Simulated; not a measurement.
# Calculated records

### Cu2IF (built on the sites of a database entry of CuI): phonons and vibrational spectra

The structure is orthorhombic, space group Amm2 (No. 38). Conventional cell: a = 4.267 Å, b = 5.157 Å, c = 6.564 Å, α = 90.00°, β = 90.00°, γ = 90.00°. Nearest to Cu lie 2 F at 2.26 Å and 2 Cu at 2.47 Å and 3 I at 2.65 Å. Cu has 1 F at 2.00 Å and 2 Cu at 2.47 Å and 2 I at 2.56 Å nearest. Nearest to I lie 5 Cu at 2.56 to 2.65 Å. F has 3 Cu at 2.00 to 2.26 Å nearest. Farther neighbours and most contacts between anions are not listed.

```
method                                                  : DFT PBEsol, scalar-relativistic, plane waves, PAW
program                                                 : unnamed code
settings of one run                                     : cutoff 420 eV, 8×8×8 k-mesh, fixed occupations
cost                                                    : 4 runs, 5.3 min in all on 8 threads of Arm Neoverse V2, shared host (the runs of this entry)
notes                                                   : The structure was built from a prototype and need not be the compound’s stable phase. The program’s warnings: field response mesh resolution. With the field response the log warns that the k mesh is coarse for the force constants too, so the frequencies may not be converged. Spin-orbit coupling is left out, which can matter for the heavy elements here. The starting cell was built on a prototype and not taken from a measurement, so the phase need not exist. With the macroscopic field of the longitudinal modes the top of the zone-centre spectrum lies at 327 cm⁻¹, against 306 cm⁻¹ without it. [rest of the remark cut]
space group after relaxation (within 0.01 Å)            : Amm2
volume per atom                                         : 18.1 Å³
gap on the k-mesh                                       : 0.516 eV
highest optical mode at the zone centre (no LO-TO term) : 306 cm⁻¹
top of the zone-centre spectrum with the field          : 327 cm⁻¹
lowest optical zone-centre mode                         : 31.1 cm⁻¹
mean high-frequency dielectric constant                 : 6.84
mean static dielectric constant                         : 61.9
largest Born charge (third of the trace)                : -1.53 e
imaginary modes at Γ (the only wavevector solved)       : none
```

The structure is stable against zone-centre distortions, since no mode there is imaginary; other wavevectors were not solved, so zone-boundary instabilities are untested. Without the field, the optical modes at Γ span 31 to 306 cm⁻¹.

[Logs are printed without paths, hosts, clocks, repeated set-up lines and the standing remarks that a program may print on its own settings, such as how far it seeks lower states.]

[Hosts, paths, dates, database ids (printed as entryN), source tags and the programs' standing remarks are cut or masked in the printed files.]
